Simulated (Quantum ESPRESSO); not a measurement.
# Carriers in LaSb (invented, zincblende type), part 2 of 7

How do electrons and holes move in LaSb (invented, zincblende type)? Find the band edges, their curvature and the transport coefficients against doping.

Quantum ESPRESSO 7.5; DFT PBE, scalar-relativistic, plane waves, GBRV ultrasoft pseudopotentials.

So far, gap on the ground-state mesh (eV): step 2 (a first look on a coarse mesh) 1.28.

## Step 3: Relaxation

Band edges move by tens of meV for each per cent of volume, so cell and ions are relaxed before anything is read from the bands.

relax.in reads:

```
 &control
    calculation='vc-relax',
    prefix='x',
    outdir='./tmp',
    pseudo_dir='./pseudo',
    tprnfor=.true.,
    tstress=.true.,
    forc_conv_thr=2.0d-05,
    etot_conv_thr=1.0d-07,
    nstep=40,
 /
 &system
    ibrav=0,
    nat=2,
    ntyp=2,
    ecutwfc=40.0,
    ecutrho=240.0,
    occupations='fixed',
    nbnd=15,
 /
 &electrons
    conv_thr=1.0d-11,
    mixing_beta=0.7,
    electron_maxstep=100,
 /
 &ions
 /
 &cell
    press_conv_thr=0.1,
 /
ATOMIC_SPECIES
 La    138.9055  La.upf
 Sb    121.7600  Sb.upf
CELL_PARAMETERS angstrom
     0.000000000    4.029900000    4.029900000
     4.029900000    0.000000000    4.029900000
     4.029900000    4.029900000    0.000000000
ATOMIC_POSITIONS crystal
 La     0.000000000   0.000000000   0.000000000
 Sb     0.250000000   0.250000000   0.250000000
K_POINTS automatic
 6 6 6 0 0 0
```

Started as:

```console
OMP_NUM_THREADS=1 mpirun -n 4 pw.x -nk 4 -in relax.in > relax.out
```

The log of the run:

```text
[banner, memory and clock lines left out]
Program PWSCF v.7.5

     Message from routine setup:
     using ibrav=0 with symmetry is DISCOURAGED, use correct ibrav instead

     G-vector sticks info

     bravais-lattice index     =            0
     lattice parameter (alat)  =      10.7698  a.u.
     unit-cell volume          =     883.3024 (a.u.)^3
     number of atoms/cell      =            2
     number of atomic types    =            2
     number of electrons       =        26.00
     number of Kohn-Sham states=           15
     kinetic-energy cutoff     =      40.0000  Ry
     charge density cutoff     =     240.0000  Ry
     scf convergence threshold =      1.0E-11
     mixing beta               =       0.7000
     number of iterations used =            8  plain     mixing
     energy convergence thresh.=      1.0E-07
     force convergence thresh. =      2.0E-05
     press convergence thresh. =      1.0E-01
     Exchange-correlation=  SLA  PW   PBX  PBC
                           (   1   4   3   4   0   0   0)
     nstep                     =           40

     celldm(1)=  10.769812  celldm(2)=   0.000000  celldm(3)=   0.000000
     celldm(4)=   0.000000  celldm(5)=   0.000000  celldm(6)=   0.000000

     crystal axes: (cart. coord. in units of alat)
               a(1) = (   0.000000   0.707107   0.707107 )
               a(2) = (   0.707107   0.000000   0.707107 )
               a(3) = (   0.707107   0.707107   0.000000 )

     reciprocal axes: (cart. coord. in units 2 pi/alat)
               b(1) = ( -0.707107  0.707107  0.707107 )
               b(2) = (  0.707107 -0.707107  0.707107 )
               b(3) = (  0.707107  0.707107 -0.707107 )

     PseudoPot. # 1 for La read from file:
     ./pseudo/La.upf
     Pseudo is Ultrasoft + core correction, Zval = 11.0
     Using radial grid of  995 points,  8 beta functions with:
                l(1) =   0
                l(2) =   0
                l(3) =   1
                l(4) =   1
                l(5) =   2
                l(6) =   2
                l(7) =   3
                l(8) =   3
     Q(r) pseudized with  8 coefficients,  rinner =    1.700   1.700   1.700
                                                       1.700   1.700   1.700
                                                       1.700

     PseudoPot. # 2 for Sb read from file:
     ./pseudo/Sb.upf
     Pseudo is Ultrasoft + core correction, Zval = 15.0
     Using radial grid of  891 points,  6 beta functions with:
                l(1) =   0
                l(2) =   0
                l(3) =   1
                l(4) =   1
                l(5) =   2
                l(6) =   2
     Q(r) pseudized with  8 coefficients,  rinner =    1.350   1.350   1.350
                                                       1.350   1.350

     atomic species   valence    mass     pseudopotential
     La               11.00   138.90550     La( 1.00)
     Sb               15.00   121.76000     Sb( 1.00)

     24 Sym. Ops. (no inversion) found

   Cartesian axes

     site n.     atom                  positions (alat units)
         1        La     tau(   1) = (   0.0000000   0.0000000   0.0000000  )
         2        Sb     tau(   2) = (   0.3535534   0.3535534   0.3535534  )

     number of k points=    16
                       cart. coord. in units 2pi/alat
        k(    1) = (   0.0000000   0.0000000   0.0000000), wk =   0.0092593
        k(    2) = (   0.1178511   0.1178511  -0.1178511), wk =   0.0740741
        k(    3) = (   0.2357023   0.2357023  -0.2357023), wk =   0.0740741
        k(    4) = (  -0.3535534  -0.3535534   0.3535534), wk =   0.0370370
        k(    5) = (   0.2357023   0.0000000  -0.0000000), wk =   0.0555556
        k(    6) = (   0.3535534   0.1178511  -0.1178511), wk =   0.2222222
        k(    7) = (  -0.2357023  -0.4714045   0.4714045), wk =   0.2222222
        k(    8) = (  -0.1178511  -0.3535534   0.3535534), wk =   0.2222222
        k(    9) = (   0.0000000  -0.2357023   0.2357023), wk =   0.1111111
        k(   10) = (   0.4714045   0.0000000  -0.0000000), wk =   0.0555556
        k(   11) = (  -0.1178511  -0.5892557   0.5892557), wk =   0.2222222
        k(   12) = (  -0.0000000  -0.4714045   0.4714045), wk =   0.1111111
        k(   13) = (  -0.7071068   0.0000000   0.0000000), wk =   0.0277778
        k(   14) = (  -0.2357023  -0.4714045   0.7071068), wk =   0.2222222
        k(   15) = (  -0.1178511  -0.3535534   0.5892557), wk =   0.2222222
        k(   16) = (  -0.7071068   0.2357023   0.0000000), wk =   0.1111111

     Dense  grid:    55369 G-vectors     FFT dimensions: (  54,  54,  54)

     Smooth grid:    30395 G-vectors     FFT dimensions: (  45,  45,  45)

     Check: negative core charge=   -0.000003

     Initial potential from superposition of free atoms

     starting charge      24.9679, renormalised to      26.0000

     negative rho (up, down):  7.475E-02 0.000E+00
     Starting wfcs are   29 randomized atomic wfcs

     per-process dynamical memory:    55.5 Mb

     Self-consistent Calculation

     iteration #  1     ecut=    40.00 Ry     beta= 0.70
     Davidson diagonalization with overlap
     ethr =  1.00E-02,  avg # of iterations =  2.0

     negative rho (up, down):  6.712E-02 0.000E+00

     total energy              =    -287.45779357 Ry
     estimated scf accuracy    <       0.42111202 Ry

     iteration #  2     ecut=    40.00 Ry     beta= 0.70
     Davidson diagonalization with overlap
     ethr =  1.62E-03,  avg # of iterations =  2.2

     negative rho (up, down):  6.280E-02 0.000E+00

     total energy              =    -287.56368411 Ry
     estimated scf accuracy    <       0.02704927 Ry

     iteration #  3     ecut=    40.00 Ry     beta= 0.70
     Davidson diagonalization with overlap
     ethr =  1.04E-04,  avg # of iterations =  9.9

     negative rho (up, down):  5.476E-02 0.000E+00

     total energy              =    -287.56481582 Ry
     estimated scf accuracy    <       0.05697956 Ry

     iteration #  4     ecut=    40.00 Ry     beta= 0.70
     Davidson diagonalization with overlap
     ethr =  1.04E-04,  avg # of iterations =  4.8

     negative rho (up, down):  4.992E-02 0.000E+00

     total energy              =    -287.57332974 Ry
     estimated scf accuracy    <       0.00097869 Ry

     iteration #  5     ecut=    40.00 Ry     beta= 0.70
     Davidson diagonalization with overlap
     c_bands:  1 eigenvalues not converged
     ethr =  3.76E-06,  avg # of iterations = 16.9

     negative rho (up, down):  5.050E-02 0.000E+00

     total energy              =    -287.57392547 Ry
     estimated scf accuracy    <       0.00103900 Ry

[...]
l(5) =   2
                l(6) =   2
     Q(r) pseudized with  8 coefficients,  rinner =    1.350   1.350   1.350
                                                       1.350   1.350

     atomic species   valence    mass     pseudopotential
     La               11.00   138.90550     La( 1.00)
     Sb               15.00   121.76000     Sb( 1.00)

     24 Sym. Ops. (no inversion) found

   Cartesian axes

     site n.     atom                  positions (alat units)
         1        La     tau(   1) = (   0.0000000  -0.0000000  -0.0000000  )
         2        Sb     tau(   2) = (   0.3193177   0.3193177   0.3193177  )

     number of k points=    16
                       cart. coord. in units 2pi/alat
[...]
k(    9) = (  -0.0000000  -0.2609731   0.2609731), wk =   0.1111111
        k(   10) = (   0.5219462  -0.0000000   0.0000000), wk =   0.0555556
        k(   11) = (  -0.1304865  -0.6524327   0.6524327), wk =   0.2222222
        k(   12) = (  -0.0000000  -0.5219462   0.5219462), wk =   0.1111111
        k(   13) = (  -0.7829192   0.0000000   0.0000000), wk =   0.0277778
        k(   14) = (  -0.2609731  -0.5219462   0.7829192), wk =   0.2222222
        k(   15) = (  -0.1304865  -0.3914596   0.6524327), wk =   0.2222222
        k(   16) = (  -0.7829192   0.2609731  -0.0000000), wk =   0.1111111

     Dense  grid:    40821 G-vectors     FFT dimensions: (  48,  48,  48)

     Smooth grid:    22219 G-vectors     FFT dimensions: (  40,  40,  40)

     Check: negative core charge=   -0.000004

     Initial potential from superposition of free atoms

     starting charge      24.9679, renormalised to      26.0000

[...]
Starting wfcs are   29 randomized atomic wfcs

     per-process dynamical memory:    46.0 Mb

     Self-consistent Calculation

[...]
c_bands:  1 eigenvalues not converged
     c_bands:  1 eigenvalues not converged
[...]
total energy              =    -287.62839111 Ry
[...]
iteration #  8     ecut=    40.00 Ry     beta= 0.70
     Davidson diagonalization with overlap
     ethr =  1.66E-08,  avg # of iterations =  4.1

[...]
total energy              =    -287.62839222 Ry
     estimated scf accuracy    <       0.00000005 Ry

     iteration #  9     ecut=    40.00 Ry     beta= 0.70
     Davidson diagonalization with overlap
     ethr =  2.03E-10,  avg # of iterations =  5.2

[...]
total energy              =    -287.62839228 Ry
     estimated scf accuracy    <          4.0E-09 Ry

     iteration # 10     ecut=    40.00 Ry     beta= 0.70
     Davidson diagonalization with overlap
     ethr =  1.53E-11,  avg # of iterations =  4.5

     negative rho (up, down):  5.119E-02 0.000E+00

     total energy              =    -287.62839228 Ry
     estimated scf accuracy    <          4.8E-10 Ry

     iteration # 11     ecut=    40.00 Ry     beta= 0.70
     Davidson diagonalization with overlap
     ethr =  1.84E-12,  avg # of iterations =  3.6

     negative rho (up, down):  5.119E-02 0.000E+00

     total energy              =    -287.62839228 Ry
     estimated scf accuracy    <          2.8E-10 Ry

     iteration # 12     ecut=    40.00 Ry     beta= 0.70
     Davidson diagonalization with overlap
     ethr =  1.06E-12,  avg # of iterations =  2.9

     negative rho (up, down):  5.119E-02 0.000E+00

     total energy              =    -287.62839228 Ry
     estimated scf accuracy    <          4.8E-11 Ry

     iteration # 13     ecut=    40.00 Ry     beta= 0.70
     Davidson diagonalization with overlap
     ethr =  1.84E-13,  avg # of iterations =  4.4

     negative rho (up, down):  5.119E-02 0.000E+00

     total energy              =    -287.62839228 Ry
     estimated scf accuracy    <          3.5E-12 Ry

     iteration # 14     ecut=    40.00 Ry     beta= 0.70
     Davidson diagonalization with overlap
     ethr =  1.00E-13,  avg # of iterations =  1.0

     negative rho (up, down):  5.119E-02 0.000E+00

     total energy              =    -287.62839228 Ry
     estimated scf accuracy    <          1.6E-12 Ry

     iteration # 15     ecut=    40.00 Ry     beta= 0.70
     Davidson diagonalization with overlap
     ethr =  1.00E-13,  avg # of iterations =  1.3

     negative rho (up, down):  5.119E-02 0.000E+00

     End of self-consistent calculation

          k = 0.0000 0.0000 0.0000 (  2733 PWs)   bands (ev):

[...]
k = 0.1305 0.1305-0.1305 (  2770 PWs)   bands (ev):

[...]
k = 0.2610 0.2610-0.2610 (  2785 PWs)   bands (ev):

[...]
k =-0.3915-0.3915 0.3915 (  2788 PWs)   bands (ev):

[...]
k = 0.2610-0.0000 0.0000 (  2754 PWs)   bands (ev):

[...]
k = 0.3915 0.1305-0.1305 (  2790 PWs)   bands (ev):

[...]
k =-0.2610-0.5219 0.5219 (  2792 PWs)   bands (ev):

[...]
k =-0.1305-0.3915 0.3915 (  2779 PWs)   bands (ev):

[...]
k =-0.0000-0.2610 0.2610 (  2790 PWs)   bands (ev):

   -27.0871 -21.4197 -21.4195 -21.4170 -21.4035 -21.4034 -10.7597 -10.7163
   -10.7028  -2.0071   4.2911   4.8153   4.8156   7.5871   7.6355

          k = 0.5219-0.0000 0.0000 (  2798 PWs)   bands (ev):

   -27.0861 -21.4190 -21.4190 -21.4152 -21.4037 -21.4032 -10.7934 -10.7253
   -10.7253  -1.8252   3.9405   5.2191   5.2191   6.9571   7.8164

          k =-0.1305-0.6524 0.6524 (  2784 PWs)   bands (ev):

   -27.0855 -21.4189 -21.4188 -21.4138 -21.4037 -21.4032 -10.8136 -10.7397
   -10.7294  -1.7184   4.0343   5.2416   5.3517   6.9799   7.7307

          k =-0.0000-0.5219 0.5219 (  2774 PWs)   bands (ev):

   -27.0855 -21.4190 -21.4189 -21.4135 -21.4036 -21.4034 -10.8084 -10.7518
   -10.7229  -1.7191   4.4008   4.8491   5.2253   7.0410   7.7132

          k =-0.7829 0.0000 0.0000 (  2778 PWs)   bands (ev):

   -27.0853 -21.4187 -21.4187 -21.4135 -21.4038 -21.4032 -10.8248 -10.7352
   -10.7352  -1.6826   3.8621   5.5202   5.5202   6.9193   7.7104

          k =-0.2610-0.5219 0.7829 (  2781 PWs)   bands (ev):

   -27.0859 -21.4192 -21.4190 -21.4145 -21.4036 -21.4033 -10.7994 -10.7371
   -10.7207  -1.7903   4.2157   4.8947   5.2025   7.2407   7.6876

          k =-0.1305-0.3915 0.6524 (  2778 PWs)   bands (ev):

   -27.0855 -21.4191 -21.4189 -21.4135 -21.4036 -21.4034 -10.8098 -10.7467
   -10.7265  -1.7191   4.5184   4.6307   5.3373   7.0552   7.7091

          k =-0.7829 0.2610-0.0000 (  2770 PWs)   bands (ev):

   -27.0853 -21.4189 -21.4187 -21.4133 -21.4037 -21.4033 -10.8148 -10.7454
   -10.7355  -1.6826   4.1907   4.9970   5.5356   6.8658   7.7010

     highest occupied, lowest unoccupied level (ev):     5.5356    6.8658

!    total energy              =    -287.62839228 Ry
     estimated scf accuracy    <          2.2E-14 Ry

     The total energy is the sum of the following terms:
     one-electron contribution =    -138.45070216 Ry
     hartree contribution      =      78.63683733 Ry
     xc contribution           =     -93.25467074 Ry
     ewald contribution        =    -134.55985670 Ry

     convergence has been achieved in  15 iterations

     negative rho (up, down):  5.119E-02 0.000E+00

     Forces acting on atoms (cartesian axes, Ry/au):

     atom    1 type  1   force =     0.00000000    0.00000000    0.00000000
     atom    2 type  2   force =     0.00000000    0.00000000    0.00000000

     Total force =     0.000000     Total SCF correction =     0.000000

     Computing stress (Cartesian axis) and pressure

     negative rho (up, down):  5.119E-02 0.000E+00
          total   stress  (Ry/bohr**3)                   (kbar)     P=        0.31
   0.00000212  -0.00000000  -0.00000000            0.31       -0.00       -0.00
  -0.00000000   0.00000212  -0.00000000           -0.00        0.31       -0.00
  -0.00000000  -0.00000000   0.00000212           -0.00       -0.00        0.31

     XML data file, charge density, pseudopotentials, collected wavefunctions
```

Wall time 2.2 min (4 MPI ranks of AMD EPYC 7R13 (Zen 3), shared host); peak memory 0.21 GiB; 8.8 min of CPU time.

Relaxation path:

```
step  energy less that of the first step (eV)  largest force (eV/Å)  volume (Å³)
   1                                   0.0000                0.0000       130.89
   2                                  -0.1166                0.0000       127.35
   3                                  -0.2785                0.0000       122.15
   4                                  -0.4868                0.0000       114.63
   5                                  -0.6976                0.0000       103.93
   6                                  -0.7443                0.0000        94.07
   7                                  -0.7504                0.0000        96.71
   8                                  -0.7505                0.0000        96.44
   9                                  -0.7505                0.0000        96.43
  10                                  -0.7405                0.0000        96.43
```

```
conventional cell, symmetrised  before  after   change
                         a (Å)   8.060  7.279   -9.7 %
                         b (Å)   8.060  7.279   -9.7 %
                         c (Å)   8.060  7.279   -9.7 %
              volume (Å³/atom)   65.45  48.22  -26.3 %
```

Final coordinates:

```
CELL_PARAMETERS angstrom
0.00000 3.63967 3.63967
3.63967 0.00000 3.63967
3.63967 3.63967 0.00000
ATOMIC_POSITIONS crystal
La 0.00000 0.00000 0.00000
Sb 0.25000 0.25000 0.25000
```

Numbers from this step:

- free energy: -3913.3836 eV
- energy per atom: -1956.6918 eV
- volume per atom: 48.22 Å³
- pressure: 0.031 GPa
- gap on the ground-state mesh: 1.330 eV

The cell shrank by 26.3 % in volume.

[end of part 2 of 7]

[Launcher and loader lines and one remark on files are left out of these logs.]

[Logs are printed without paths, hosts, clocks, repeated set-up lines and the standing remarks that a program may print on its own settings, such as how far it seeks lower states.]

[Hosts, paths, dates, database ids (printed as entryN), source tags and the programs' standing remarks are cut or masked in the printed files.]
